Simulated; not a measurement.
# 1T-HfS2 monolayer in a perpendicular field

What dipole does a perpendicular field induce in the 1T-HfS2 monolayer, and does the gap follow? A positive field points along +c.

Method: plane-wave DFT, PBE-D3(BJ), built-in PAW.

Most raw output is cut from this account.

**1. The structure**

The cell holds 3 atoms: 2 S and 1 Hf. Cell: a = 3.640 Å, b = 3.640 Å, c = 37.412 Å, α = 90.0°, β = 90.0°, γ = 120.0°. Vacuum lies along c.

As a file:

```cif
data_structure
_symmetry_space_group_name_H-M 'P 1'
_symmetry_Int_Tables_number 1
_cell_length_a 3.6400
_cell_length_b 3.6400
_cell_length_c 37.4122
_cell_angle_alpha 90.000
_cell_angle_beta 90.000
_cell_angle_gamma 120.000
_cell_volume 429.29
loop_
_atom_site_label
_atom_site_type_symbol
_atom_site_fract_x
_atom_site_fract_y
_atom_site_fract_z
_atom_site_occupancy
S1 S 0.66667 0.33333 0.45707 1
Hf2 Hf 0.00000 0.00000 0.50000 1
S3 S 0.33333 0.66667 0.54293 1
```

**2. Relaxing the slab**

The starting cell is a guess, so the in-plane lattice and the atoms are relaxed first, with the slab cut off from its images along the normal.

File input.yaml:

```yaml
crystal:
  lattice:
    - [3.64, 0.0, 0.0]
    - [-1.82, 3.1523324698, 0.0]
    - [0.0, 0.0, 37.4121591923]
  atoms:
    - { symbol: S, position: [0.6666666667, 0.3333333333, 0.4570706521] }
    - { symbol: Hf, position: [0.0, 0.0, 0.5] }
    - { symbol: S, position: [0.3333333333, 0.6666666667, 0.5429293479] }
  periodic: [true, true, false]
kpoints:
  mp_grid: { grid: [12, 12, 1] }
hamiltonian:
  xc: pbe
  dispersion: d3bj
scf:
  occupations: { method: fermi_dirac, width: 0.05 }
  convergence: { dr2_threshold: 1.0e-09 }
relax:
  f_tol: 0.004
  max_steps: 90
  cell: {}
output:
  write_potential: true
  write_density: true
  volumetric_format: npy
```

Run with:

```
dft run input.yaml --threads 2 --pin off --max-ram 3072MiB --backend cpu --events-out ev --progress --plain --runs-dir out
```

Elapsed: 33 s, on 2 threads of Intel Xeon Platinum 8488C (Sapphire Rapids), shared host; peak memory 0.78 GiB; 60 s of CPU time.

Step by step:

```
step  energy less that of the first step (eV)  largest force component (eV/Å)  volume (Å³)
   1                                   0.0000                          1.7485       429.29
   2                                  -0.2716                          0.4929       426.27
   3                                  -0.2913                          0.0432       426.02
   4                                  -0.2918                          0.0024       424.69
   5                                  -0.2919                          0.0010       424.06
  6*                                  -0.2917                          0.0010       424.06
```

Relaxation steps marked * repeat the geometry before them on a plane-wave basis chosen anew for their cell, so energy and pressure can jump there.

The run keeps the 12 symmetry operations that it works with, so distortions that break them were not tested.

```csv
cell as run,before,after,change
a (Å),3.640,3.618,-0.6 %
b (Å),3.640,3.618,-0.6 %
```

The atoms that moved most (Å, along periodic axes as changes of fractional coordinates times the final cell, across vacuum about the mean position):

| atom | dx | dy | dz | length |
| --- | --- | --- | --- | --- |
| S1 | 0.000 | 0.000 | 0.151 | 0.151 |
| S3 | 0.000 | 0.000 | -0.151 | 0.151 |

Final coordinates:

```xyz
3
Lattice="3.6178 0.0000 0.0000 -1.8089 3.1331 0.0000 0.0000 0.0000 37.4122" Properties=species:S:1:pos:R:3
S     1.8089    1.0444   17.2505
Hf    0.0000    0.0000   18.7061
S     0.0000    2.0887   20.1616
```

The lattice constant a goes from 3.640 to 3.618 Å.

**3. Atoms held, field 0**

A sawtooth potential applies the field, turning back in the middle of the vacuum. With the dipole correction the typed value is the field outside the slab. The induced dipole is small, so the SCF threshold is tight.

The cell differs from the one that the last finished run ended in (c 37.412 → 20.911 Å).

File input.yaml:

```yaml
crystal:
  lattice:
    - [3.6177711358, 0.0, 0.0]
    - [-1.8088855679, 3.1330817087, 0.0]
    - [0.0, 0.0, 20.911127452]
  atoms:
    - { symbol: S, position: [0.6666666667, 0.3333333333, 0.4303928624] }
    - { symbol: Hf, position: [0.0, 0.0, 0.5] }
    - { symbol: S, position: [0.3333333333, 0.6666666667, 0.5696071376] }
kpoints:
  mp_grid: { grid: [18, 18, 1] }
  band_path:
    path: [[0, 0, 0], [0.5, 0, 0], [0.33333333, 0.33333333, 0], [0, 0, 0]]
    npoints: 16
hamiltonian:
  xc: pbe
  dispersion: d3bj
scf:
  occupations: { method: fermi_dirac, width: 0.02585 }
  convergence: { dr2_threshold: 1.0e-10 }
efield:
  axis: 3
  dipole_correction: true
  ramp_position: 0.97
  ramp_width: 0.06
  amplitude: 0
output:
  dos: { projected: true, e_range: [-6, 5] }
  write_potential: true
  write_density: true
  volumetric_format: npy
  elf: true
```

The job ended after 12 s (2 threads; peak memory 0.64 GiB; 24 s of CPU time).

Numbers from this step:

```yaml
gap_on_the_k_mesh: 1.210 eV
dipole_along_the_normal: 2.96e-6 e·Å
gap_along_the_path: 1.210 eV
smallest_direct_gap_along_the_path: 2.057 eV
ionisation_energy_upper_face: 6.336 eV
electron_affinity_upper_face: 5.127 eV
gap_the_smaller_of_path_and_mesh: 1.210 eV
```

Running mean over a fixed 2.8 Å (it still follows the layers) of the planar mean; the ramp of the sawtooth is left out. The electron's electrostatic potential energy less the Fermi level by z:

```
z (Å)  electron's electrostatic potential energy less the Fermi level (eV)
 2.90                                                                 5.74
 3.34                                                                 5.74
 3.78                                                                 5.74
 4.07                                                                 5.74
 4.50                                                                 5.74
 4.94                                                                 5.74
 5.37                                                                 5.74
 5.81                                                                 5.73
 6.10                                                                 5.71
 6.53                                                                 5.60
 6.97                                                                 5.15
 7.41                                                                 3.87
 7.84                                                                 2.10
 8.28                                                                0.181
 8.57                                                                -1.18
 9.00                                                                -3.58
 9.44                                                                -5.94
 9.87                                                                -7.39
10.31                                                                -7.81
10.60                                                                -7.81
11.04                                                                -7.39
11.47                                                                -5.94
11.91                                                                -3.58
12.34                                                                -1.18
12.63                                                                0.181
13.07                                                                 2.10
13.51                                                                 3.87
13.94                                                                 5.15
14.38                                                                 5.60
14.81                                                                 5.71
15.10                                                                 5.73
15.54                                                                 5.74
15.97                                                                 5.74
16.41                                                                 5.74
16.85                                                                 5.74
17.14                                                                 5.74
17.57                                                                 5.74
18.01                                                                 5.74
```

The density of states has structure finer than the step of the table below, so its rows give means over 0.25 eV, whole bins alone (the curve runs from -6 to 2.6 eV). Peaks (eV: height): -4.020: 6.50, -3.850: 12.0, -3.190: 6.42, -2.910: 7.37, -2.580: 4.42, -1.920: 5.23, -1.090: 5.54.

Table of density of states by energy, zero at the Fermi level of the run, which the smearing sets inside the gap; means over each step:

```csv
energy (eV),density of states (states/eV a cell)
-5.75,0
-5.50,0.00692
-5.25,0.938
-5.00,1.13
-4.75,1.72
-4.50,2.02
-4.25,1.98
-4.00,4.23
-3.75,3.98
-3.50,0.796
-3.25,3.63
-3.00,5.68
-2.75,4.15
-2.50,2.38
-2.25,1.64
-2.00,3.09
-1.75,3.69
-1.50,2.29
-1.25,2.38
-1.00,1.29
-0.75,0.345
-0.50,0.0128
-0.25,0
0.00,0
0.25,0
0.50,0.00958
0.75,1.01
1.00,1.22
1.25,1.41
1.50,2.24
1.75,1.56
2.00,1.62
2.25,1.45
```

Projected DOS per atom over height of the atomic layer and energy from the Fermi level. Layers: S Hf S from below.

Values in states/eV, 22 rows by 3 columns, each cell a mean:
```
0.19 1.00 0.19
0.14 1.11 0.14
0.18 1.61 0.18
0.16 1.06 0.16
0.13 0.84 0.13
0.01 0.06 0.01
0.00 0.00 0.00
0.00 0.00 0.00
0.12 0.02 0.12
0.91 0.09 0.91
1.07 0.20 1.07
1.57 0.31 1.57
0.68 0.24 0.68
1.43 0.73 1.43
2.07 1.91 2.07
0.40 0.37 0.40
1.78 1.06 1.78
0.65 0.53 0.65
0.66 0.63 0.66
0.35 0.41 0.35
0.11 0.14 0.11
0.00 0.00 0.00
```
Columns: height of the atomic layer (Å) from 9 to 11.9; rows upwards: energy from the Fermi level (eV) from -5.96 to 2.59.

The electronic bands at the labelled points (eV, zero at the Fermi level of the run, which the smearing sets inside the gap):

```
  point  band 16  band 17  band 18  band 19  band 20  band 21  band 22  band 23
      Γ    -3.21    -1.52    -0.59    -0.59     1.47     1.47     2.17     4.72
halfway    -3.02    -2.97    -1.49    -1.17     1.04     2.75     3.06     4.45
      M    -3.02    -2.94    -1.91    -1.64     0.62     3.57     3.66     5.65
halfway    -3.02    -2.85    -2.53    -2.00     1.48     3.32     3.37     5.03
      K    -4.06    -2.49    -2.49    -2.41     2.23     3.02     3.02     5.35
halfway    -3.34    -2.72    -2.18    -1.20     1.80     2.04     3.54     4.43
      Γ    -3.21    -1.52    -0.59    -0.59     1.47     1.47     2.17     4.72
```

Valence density in the ca plane at fractional y = 0.000, with atoms of Hf within 0.2 Å of it. It is the smooth field of the valence electrons, not physical close to the nuclei.

Values in e/Å³, 5 rows by 16 columns, each cell a mean:
```
 0  0  0  0  0  0  0  0  8  5  0  0  0  0  0  0
 0  0  0  0  0  0  0  0  0  0  0  0  0  0  0  0
 0  0  0  0  0  0  0  0  0  0  0  0  0  0  0  0
 0  0  0  0  0  0  0  0  1  1  0  0  0  0  0  0
 0  0  0  0  0  0  0  0 13  8  0  0  0  0  0  0
```
Columns run along c (16.0 Å, from fractional 0.08 to 0.85 of the cell), rows up along a (3.6 Å). Atoms in or near the plane, at fractional coordinates: Hf at (0.50, 0.00).

Electrostatic potential energy in the ca plane at fractional y = 0.000, with atoms of Hf within 0.2 Å of it. With pseudopotentials it is smooth inside the atoms' cores, unlike the true potential.

Ten even steps from '0' (-35 eV) to '9' (4 eV), each cell a mean:
```
99999999999999999999851000168999999999999999
99999999999999999999874101478999999999999999
99999999999999999999887656788999999999999999
99999999999999999998888888888899999999999999
99999999999999999998888888888899999999999999
99999999999999999998888777888899999999999999
99999999999999999999876424688999999999999999
99999999999999999999862000368999999999999999
99999999999999999999850000158999999999999999
```
Columns run along c (16.0 Å, from fractional 0.08 to 0.85 of the cell; values clipped at the 3rd and 97th percentile), rows up along a (3.6 Å). Atoms in or near the plane, at fractional coordinates: Hf at (0.50, 0.00).

ELF in the ca plane at fractional y = 0.000, with atoms of Hf within 0.2 Å of it. It is the smooth field of the valence electrons, not physical close to the nuclei.

Ten even steps from '0' (0.00) to '9' (0.84), each cell a mean:
```
00000000000000000001016999610100000000000000
00000000000000000123323676323321000000000000
00000000000000001367763111367753100000000000
00000000000000013689986313789986310000000000
00000000000000014689997424799986310000000000
00000000000000012578885212588875210000000000
00000000000000001245642343246542000000000000
00000000000000000012115898411210000000000000
00000000000000000000017999610000000000000000
```
Columns run along c (16.0 Å, from fractional 0.08 to 0.85 of the cell), rows up along a (3.6 Å). Atoms in or near the plane, at fractional coordinates: Hf at (0.50, 0.00).

The gap is 1.21 eV, with the valence edge 6.34 eV and the conduction edge 5.13 eV under the upper vacuum level. Spin-orbit coupling, left out in this run, matters for the bands of elements this heavy.

**4. Single point, field 0.1 V/Å**

input.yaml, as its differences from that of step 3:

```diff
@@ -25,5 +25,4 @@
   ramp_width: 0.06
-  amplitude: 0
+  amplitude: 0.1
 output:
-  dos: { projected: true, e_range: [-6, 5] }
   write_potential: true
@@ -31,2 +30 @@
   volumetric_format: npy
-  elf: true
```

It took 12 s on 2 threads; peak memory 0.61 GiB; 24 s of CPU time.

The dipole is 0.0295 e·Å, and the gap 1.210 eV.

**5. Single point, field -0.1 V/Å**

input.yaml, as its differences from that of step 4:

```diff
@@ -25,3 +25,3 @@
   ramp_width: 0.06
-  amplitude: 0.1
+  amplitude: -0.1
 output:
```

It took 13 s on 2 threads; peak memory 0.6 GiB; 25 s of CPU time.

The dipole is -0.0295 e·Å, and the gap 1.210 eV.

**6. Response, atoms held**

This step: plane-wave DFT, PBE-D3(BJ), built-in PAW; response to a field along the normal, atoms held.

The dipoles give the slope, and the difference of two potentials shows where the field is screened.

Numbers from this step:

* equivalent conductor thickness p/(ε₀AE): 4.712 Å
* distance between the outer atoms: 2.911 Å

Table of dipole of the cell by applied field:

| applied field (V/Å) | dipole of the cell (e·Å) |
| --- | --- |
| -0.1000 | -0.0295 |
| 0.0000 | 3.0e-6 |
| 0.1000 | 0.0295 |

Local field over the applied field, running mean. From the potentials at -0.1 and 0.1 V/Å; running mean over 2.5 Å. The local field over applied field by z:

z (Å), local field over applied field and a bar:
```
     4.07      1.000 ##############################
     4.50      0.999 ##############################
     4.94      0.998 ##############################
     5.37      0.995 ##############################
     5.81      0.985 ##############################
     6.24      0.963 #############################
     6.68      0.910 ###########################
     7.12      0.813 ########################
     7.55      0.673 ###################
     7.99      0.519 ###############
     8.42      0.366 ##########
     8.86      0.231 #####
     9.29      0.136 ##
     9.73      0.088 #
    10.17      0.070 
    10.75      0.070 
    11.18      0.088 #
    11.62      0.136 ##
    12.05      0.231 #####
    12.49      0.366 ##########
    12.92      0.519 ###############
    13.36      0.673 ###################
    13.80      0.813 ########################
    14.23      0.910 ###########################
    14.67      0.963 #############################
    15.10      0.985 ##############################
    15.54      0.995 ##############################
    15.97      0.998 ##############################
    16.41      0.999 ##############################
    16.85      1.000 ##############################
```

Electrons, planar mean, per unit field. The induced electron density by z:

```csv
z (Å),induced electron density (e/Å³ per V/Å)
4.07,8.3e-7
4.50,2.5e-6
4.94,7.3e-6
5.37,2.1e-5
5.81,6.1e-5
6.24,1.7e-4
6.68,4.3e-4
7.12,0.00106
7.55,0.00228
7.99,0.00367
8.42,0.00307
8.86,8.5e-4
9.29,5.5e-4
9.73,-3.2e-4
10.17,-4.4e-4
10.75,4.4e-4
11.18,3.2e-4
11.62,-5.5e-4
12.05,-8.5e-4
12.49,-0.00307
12.92,-0.00367
13.36,-0.00228
13.80,-0.00106
14.23,-4.3e-4
14.67,-1.7e-4
15.10,-6.1e-5
15.54,-2.1e-5
15.97,-7.3e-6
16.41,-2.5e-6
16.85,-8.3e-7
```

The smaller of the gaps on the path and on the k-mesh, counted as 0 under 0.03 eV. The gap stays at 1.21 eV for applied field from -0.1 to 0.1 V/Å.

By hand: between -0.1 and 0.1 V/Å the dipole changes by 0.05903 e·Å, a slope of 0.2952 e·Å²/V. A perfect conductor of thickness t has p = ε₀AEt, so t = 180.95 × 0.2952 / 11.335 = 4.71 Å (e/ε₀ = 180.95 V·Å, A in Å²).

The induced dipole is that of a conductor 4.71 Å thick.

**7. Summary of results**

```json
{
 "gap without field": "1.21 eV",
 "ionisation energy, upper face": "6.34 eV",
 "electron affinity, upper face": "5.13 eV",
 "equivalent conductor thickness, atoms held": "4.71 Å"
}
```

In words: The induced dipole equals that of a perfect conductor 4.71 Å thick, while the outer atoms lie 2.91 Å apart; an out-of-plane ε follows only once a thickness t is chosen, by 1 − 1/ε = 4.71 Å / t. The gap stays within 0.01 eV of 1.21 eV over the fields run, up to 0.1 V/Å in size. Semilocal functionals give gaps that are too small, and excitons are not included. Spin-orbit coupling is left out, which matters for the bands of elements this heavy.

[Logs are printed without paths, hosts, clocks, repeated set-up lines and the standing remarks that a program may print on its own settings, such as how far it seeks lower states.]

[Hosts, paths, dates, database ids (printed as entryN), source tags and the programs' standing remarks are cut or masked in the printed files.]

[Maps of the electrostatic potential energy from the program leave out the sawtooth potential of an applied field or a dipole correction, so their vacuum need not be flat; planar profiles and work functions include it.]

[The density of states shown here was stored with 400 of the rows of the run's finer table, so its peaks can read low, often by over a quarter, or be missed, and its means over a window can be off by a tenth or more.]
